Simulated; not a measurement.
# Calculated records

### NiTe2 monolayer (2H): phonons and vibrational spectra

The cell holds 3 atoms: 1 Ni and 2 Te. Cell: a = 3.627 Å, b = 3.627 Å, c = 31.000 Å, α = 90.0°, β = 90.0°, γ = 120.0°. It derives from NiTe2. Vacuum lies along c.

```xyz
3
Lattice="3.6267 0.0000 0.0000 -1.8134 3.1408 0.0000 0.0000 0.0000 31.0000" Properties=species:S:1:pos:R:3
Ni    0.0000    2.0939   10.0000
Te    1.8134    1.0469   11.4666
Te    1.8134    1.0469    8.5334
```

```
method                                                  : DFT PBEsol, scalar-relativistic, plane waves, PAW; PAW set soft_1
program                                                 : unnamed code
settings of one run                                     : cutoff 420 eV, 20×20×1 k-mesh, 4×4×1 q-mesh, Methfessel-Paxton occupations, smearing width 0.2 eV, PAW set soft 1
cost                                                    : 2 runs, 37 min in all on 4 threads of Arm Neoverse V1, shared host (the runs of this entry)
notes                                                   : This run has no spin polarisation, although Ni can carry a moment. Values taken over the cell’s volume include its vacuum. The program’s warnings: symmetry narrowed by fft grid. With no gap, or one that is small against the smearing, the frequencies hang on the k mesh and the smearing, most of all near Kohn anomalies. The phonon runs are without spin polarisation, although Ni often carries a moment. In a sheet or slab the interpolated bending branch near Γ is rough, since the rotational sum rule isn’t imposed. Spin-orbit coupling is left out, which can matter for the heavy elements here. The PAW files were made for PBE and serve the other functionals too. The starting cell was built on a prototype and not taken from a measurement. These are harmonic frequencies at zero temperature: anharmonic shifts, linewidths and thermal expansion are left out.
space group (within 0.01 Å)                             : P-6m2
area per atom                                           : 3.80 Å²
electronic character                                    : no gap on this mesh
highest optical mode at the zone centre (no LO-TO term) : 202 cm⁻¹
lowest optical zone-centre mode                         : 92.8 cm⁻¹
lowest mode on the q mesh (acoustic modes at Γ apart)   : 31.0 cm⁻¹
highest frequency on the path or at a solved wavevector : 221 cm⁻¹
zero-point energy per atom                              : 22.8 meV
heat capacity at 300 K                                  : 24.1 J/(mol atoms K)
vibrational entropy at 300 K                            : 42.7 J/(mol atoms K)
imaginary modes on the 4×4×1 q mesh                     : none
```

The structure is a minimum as far as tested: no mode is imaginary at the 4 irreducible wavevectors of the 4×4×1 mesh, and the softest away from the acoustic zeros lies at 31 cm⁻¹. The optical modes at Γ span 93 to 202 cm⁻¹.

[Logs are printed without paths, hosts, clocks, repeated set-up lines and the standing remarks that a program may print on its own settings, such as how far it seeks lower states.]

[Hosts, paths, dates, database ids (printed as entryN), source tags and the programs' standing remarks are cut or masked in the printed files.]
